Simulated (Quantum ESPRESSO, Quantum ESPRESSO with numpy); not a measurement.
## Sr2SeS (invented, CuAu-ordered zincblende type): |S| of electrons against n = N_ionised, fitted and tested on a withheld row

System: Sr2SeS (invented, CuAu-ordered zincblende type), 1 S, 1 Se and 2 Sr in the cell, space group P-4m2. Cell as run: a = 4.696, b = 4.696, c = 6.644 Å, angles 90.0, 90.0, 90.0°, 4 atoms. From the study “Sr2SeS (invented, CuAu-ordered zincblende type): polar coupling, polarons and model mobilities”.

Method: DFT LDA, scalar-relativistic, plane waves, GBRV ultrasoft pseudopotentials (Quantum ESPRESSO 7.5). Settings shared by all rows: cutoff 40 Ry, fixed occupations. The continuum model cannot tell whether a carrier traps itself on a few atoms, as holes do in many halides and oxides. Two models stand side by side: the polaron model dresses the carrier and counts polar modes alone, while the relaxation-time model keeps the bare mass and adds acoustic and impurity scattering, so their mobilities need not agree. Hellwarth's formula also reads low where kT is well under the phonon energy, by about 3kT/2ħω. These are closed-form models on parabolic, isotropic bands, good for trends.

Parabolic valleys; elastic rates added, polar scattering with in-scattering (Rode's ladder).

Computed values, one withheld:

```csv
n = N_ionised (cm⁻³),|S| of electrons (μV/K)
1.000e15,920
1.000e16,724
1.000e17,?
1.000e18,357
1.000e19,180
1.000e20,58
```

Fit the rows given and predict the |S| of electrons at n = N_ionised = 1.000e17 cm⁻³.

**Law.** For a non-degenerate semiconductor the Seebeck coefficient moves by (k/e) ln 10 = 198 μV/K for each decade of carriers, a straight line in log10 n. Only rows with |S| over 200 μV/K (a picked bound, near the onset of degeneracy) and past any maximum of |S| are used. In symbols, S = c0 + c1 log10 n, with |S| of electrons in μV/K.

**Fit.** Least squares on 3 rows: the means are 16.3333 for log10 n and 667 for the value; the sums about the means are Sxx = 4.66667 and Sxy = -873. So c1 = Sxy/Sxx = -187.07 and c0 = 667 − c1 × 16.3333 = 3722.5.

```csv
n = N_ionised (cm⁻³),log10 n,computed,fit,computed − fit
1.000e15,15,920,916.5,3.5
1.000e16,16,724,729.4,-5.4
1.000e18,18,357,355.2,1.8
```

The slope is -187 μV/K a decade, 94 % of the non-degenerate 198.

**Prediction.** At n = N_ionised = 1.000e17 cm⁻³, log10 n = 17, so the law predicts 542.3 μV/K. The computed value is 536 μV/K, 6.3 below the prediction (1.2 % of it). The row lies between fitted rows, so this is an interpolation.

Wall times in the study that this comes from, which may hold more runs than are used here (LDA, Sr2SeS, 4 atoms, cutoff 40 Ry), on shared hosts:

| program | run | k-mesh | dense mesh | hardware | runs | wall time |
| --- | --- | --- | --- | --- | --- | --- |
| Quantum ESPRESSO's pw.x | SCF | 4×4×4 | – | 4 MPI ranks of Arm Neoverse V1 | 1 | 15 s |
| Quantum ESPRESSO's pw.x | cell relaxation | 6×6×4 | – | 4 MPI ranks of Arm Neoverse V1 | 1 | 3.8 min |
| Quantum ESPRESSO's pw.x | SCF | 6×6×4 | – | 4 MPI ranks of Arm Neoverse V1 | 1 | 28 s |
| Quantum ESPRESSO's pw.x | states at fixed density | 12×12×10 | 12×12×10 | 4 MPI ranks of Arm Neoverse V1 | 1 | 98 s |
| Quantum ESPRESSO's pw.x | bands at fixed density | – | – | 4 MPI ranks of Arm Neoverse V1 | 8 | 3.1 s to 2 min each |
| Quantum ESPRESSO's pw.x | relaxation of atoms | 4×4×4 | – | 4 MPI ranks of Arm Neoverse V1 | 6 | 22 to 83 s each |
| Quantum ESPRESSO's ph.x | phonons by linear response | 6×6×4 | – | 4 MPI ranks of Arm Neoverse V1 | 1 | 13 min |
| Quantum ESPRESSO's dynmat.x | zone-centre modes, IR and Raman | 6×6×4 | – | 1 thread of Arm Neoverse V1 | 3 | 0.45 s each |

Each time is that of one step. Some steps read the files of earlier runs, which need not all be listed here.

[Launcher and loader lines and one remark on files are left out of these logs.]

[Logs are printed without paths, hosts, clocks, repeated set-up lines and the standing remarks that a program may print on its own settings, such as how far it seeks lower states.]

[Hosts, paths, dates, database ids (printed as entryN), source tags and the programs' standing remarks are cut or masked in the printed files.]
